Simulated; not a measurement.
# Simulated STM of W(110)-(rectangular two-atom cell)-Tl surface alloy, part 3 of 3

What would an STM show on W(110)-(rectangular two-atom cell)-Tl surface alloy at several biases?

Plane-wave DFT, r2SCAN, built-in PAW (the session's first sound run).

So far, work function, upper face (eV): step 2 (relaxation) 4.27; step 3 (band densities for the images) 4.27.

## Step 5: The same run with other settings

Level of this step: plane-wave DFT, r2SCAN, built-in PAW; Tersoff-Hamann images.

Another changed input: it repeats the earlier run that gave the images with scf.n_extra_bands from 18 to 4, kpoints.mp_grid.grid from [14, 20, 1] to [7, 10, 1] and scf.algorithm to density_mixing; its output block differs too.

Contents of input.yaml:

```yaml
crystal:
  lattice:
    - [4.4689148571, 0.0, 0.0]
    - [0.0, 3.16, 0.0]
    - [0.0, 0.0, 24.0033722856]
  atoms:
    - { symbol: W, position: [0.0, 0.0, 0.354116909] }
    - { symbol: W, position: [0.5, 0.5, 0.354116909] }
    - { symbol: W, position: [0.0, 0.5, 0.4472062217] }
    - { symbol: W, position: [0.5, 0.0, 0.4472062217] }
    - { symbol: W, position: [0.0, 0.0, 0.541174157] }
    - { symbol: W, position: [0.5, 0.5, 0.540352799] }
    - { symbol: W, position: [0.0, 0.5, 0.6264420301] }
    - { symbol: Tl, position: [0.5, 0.0, 0.6613289764] }
kpoints:
  mp_grid: { grid: [7, 10, 1] }
hamiltonian:
  xc: r2scan
scf:
  occupations: { method: fermi_dirac, width: 0.05 }
  convergence: { dr2_threshold: 1.0e-09 }
  n_extra_bands: 4
  algorithm: density_mixing
efield:
  axis: 3
  dipole_correction: true
  ramp_position: 0.97
  ramp_width: 0.06
output:
  band_densities: [{ e_range: [-0.4, 0] }, { e_range: [0, 0.4] }]
  write_potential: true
  write_density: true
  volumetric_format: npy
```

Run with:

```sh
$ dft run input.yaml --threads 4 --pin off --max-ram 6144MiB --backend cpu --events-out ev --progress --plain --runs-dir out
```

Numbers of over 12 decimals in the logs are rounded to 6 here.

The log of the run:

```text
[...]
Crystal: 8 atoms, lattice volume = 338.970 Å³
Basis set: ecut = 500 eV, 8549 PW (Γ), exchange–correlation on 144×96×720 points (64 copies of the dense FFT grid, shifted against one another)
Bands: 60, of which v1, the nominal top of the filled ones, is band 56 counted from 1 (55 counted from 0)
Symmetry: 4 space group operations
[...]
k-points: 24 of 70
[...]
SCF iter   1: F=—  HF=-84233.210564 eV  |F-HF|=—  |Δ(HF+E_count)|=         —  Δρ=9.27e-3  dr2=2.95e0  dr2_τ=3.58e-1  ethr=1.77e-3  p=0.089 e·Å  D=4.74e-2 V/Å  ΔV_dip=-1.14 eV  dr2_dipole=1.08e0  V_vac-E_F(+/−)=4.17/5.31 eV  ⟨swp⟩=9.1  Hψ=7410  notcnv=0
[...]
SCF iter  11: F=-84233.252230 eV  HF=-84233.252230 eV  |F-HF|=8.15e-10  |Δ(HF+E_count)|=   2.74e-9  Δρ=2.38e-7  dr2=3.13e-10  dr2_τ=4.05e-11  ethr=1.00e-12  p=0.057 e·Å  D=3.05e-2 V/Å  ΔV_dip=-0.73 eV  dr2_dipole=2.46e-11  V_vac-E_F(+/−)=4.28/5.01 eV  ⟨swp⟩=4.8  Hψ=4020  notcnv=0
SCF 1 converged in 11 iterations: F = -84233.252230 eV  dr2 = 3.13e-10
[...]
SCF converged after 11 iterations
Free energy (F): -84233.252230 eV
[...]
Internal energy: -84233.194017 eV  (E = F + TS)
E sigma→0 (E₀):  -84233.223124 eV
Entropy (-TS):   -0.058213 eV (-7.277 meV/atom)
Fermi energy:    5.451520 eV
Dipole field:    D = 0.030527 V/Å  (p = 0.057185 e·Å, saw-weighted, corrected)
Work function:   Φ+ = 4.2775 eV   Φ− = 5.0103 eV
[...]
--- Band table (eV; the first three rows and the last of 24) ---
  k-point 0: bands = [... 52 lower, 5.1647, 5.2874, 5.4134, 5.8733, 6.5125, 6.7028, 7.0915, 7.1433]
  k-point 1: bands = [... 52 lower, 4.9124, 5.2222, 5.3135, 5.6554, 6.2064, 6.6842, 7.0243, 7.3791]
  k-point 2: bands = [... 52 lower, 4.5150, 4.7030, 5.1329, 5.5278, 6.0792, 6.0804, 7.1796, 7.2893]
  k-point 23: bands = [... 52 lower, 5.2322, 5.3654, 5.4877, 6.2210, 6.3267, 7.3236, 7.4718, 7.5843]
--- Band densities, each state counted as filled ---
  window                                       electrons  max residual (eV)  cut levels
  e_range: [-0.4, 0]                            2.542857             4.8e-6           0
  e_range: [0, 0.4]                             2.342857             3.9e-6           0
```

Run time: 57 s. Hardware: 4 threads of Arm Neoverse V2, shared host; peak memory 1.7 GiB; 3.7 min of CPU time.

| quantity | this run | earlier run | difference |
| --- | --- | --- | --- |
| work function, upper face (eV) | 4.278 | 4.267 | 0.010 |
| work function, lower face (eV) | 5.010 | 5.009 | 0.0012 |
| dipole along the normal (e·Å) | 0.05718 | 0.05789 | -7.1e-4 |
| decay constant at -0.4 V (Å⁻¹) | 1.140 | 1.154 | -0.014 |
| corrugation at -0.4 V, setpoint from 2.5 Å (Å) | 0.3331 | 0.4168 | -0.084 |
| decay constant at +0.4 V (Å⁻¹) | 1.122 | 1.112 | 0.010 |
| corrugation at +0.4 V, setpoint from 2.5 Å (Å) | 0.1694 | 0.2232 | -0.054 |

What moves beyond 0.01 in its unit (for the dipole 0.5 % and 5e-5 e·Å, for corrugations under 0.1 Å a tenth of their size): corrugation at -0.4 V, setpoint from 2.5 Å (-0.0837 Å), corrugation at +0.4 V, setpoint from 2.5 Å (-0.0537 Å), dipole along the normal (-0.00071 e·Å), decay constant at -0.4 V (-0.0138 Å⁻¹) and decay constant at +0.4 V (+0.0103 Å⁻¹), among others.

The change shows in the results, which are not taken further.

## Step 6: What came out

| Property | Result |
| --- | --- |
| work function | 4.27 eV |
| filled states, sample bias -0.05 V, setpoint the mean density at 2.5 Å | corrugation 0.31 Å, highest over Tl |
| filled states, sample bias -0.05 V, setpoint the mean density at 4 Å | corrugation 0.11 Å, highest over W |
| filled states, sample bias -0.4 V, setpoint the mean density at 2.5 Å | corrugation 0.42 Å, highest over Tl |
| filled states, sample bias -0.4 V, setpoint the mean density at 4 Å | corrugation 0.16 Å, highest over W |
| filled states, sample bias -1.2 V, setpoint the mean density at 2.5 Å | corrugation 0.31 Å, highest over Tl |
| filled states, sample bias -1.2 V, setpoint the mean density at 4 Å | corrugation 0.11 Å, highest 1.6 Å off the nearest upper atom (W) |
| empty states, sample bias +0.05 V, setpoint the mean density at 2.5 Å | corrugation 0.25 Å, highest over W |
| empty states, sample bias +0.05 V, setpoint the mean density at 4 Å | corrugation 0.055 Å, highest 1.6 Å off the nearest upper atom (Tl) |
| empty states, sample bias +0.4 V, setpoint the mean density at 2.5 Å | corrugation 0.22 Å, highest over Tl |
| empty states, sample bias +0.4 V, setpoint the mean density at 4 Å | corrugation 0.050 Å, highest 1.6 Å off the nearest upper atom (Tl) |
| empty states, sample bias +1.2 V, setpoint the mean density at 2.5 Å | corrugation 0.21 Å, highest over W |
| empty states, sample bias +1.2 V, setpoint the mean density at 4 Å | corrugation 0.081 Å, highest over W |

In words: The bright spots lie over Tl or, by bias and height, over W or, by bias and height, over a site between the upper atoms in the filled states and over W or, by bias and height, over a site between the upper atoms or, by bias and height, over Tl in the empty states, with corrugations from 0.050 to 0.42 Å. Between 3 and 5 Å the density falls as exp(−2κz) with κ from 1.09 to 1.19 Å⁻¹, so the current drops by a factor of 8.8 to 11 per ångström. Windows of 0.1 eV or less hold few states of the mesh, so their images are sensitive to sampling. The Tersoff-Hamann model takes an s-wave tip and leaves out forces between tip and sample. Images nearer than 3 Å are at the edge of what it can describe. The in-plane cell was held at the value typed in, not relaxed. Spin-orbit coupling is left out, which matters for the bands of elements this heavy.

[Logs are printed without paths, hosts, clocks, repeated set-up lines and the standing remarks that a program may print on its own settings, such as how far it seeks lower states.]

[Hosts, paths, dates, database ids (printed as entryN), source tags and the programs' standing remarks are cut or masked in the printed files.]
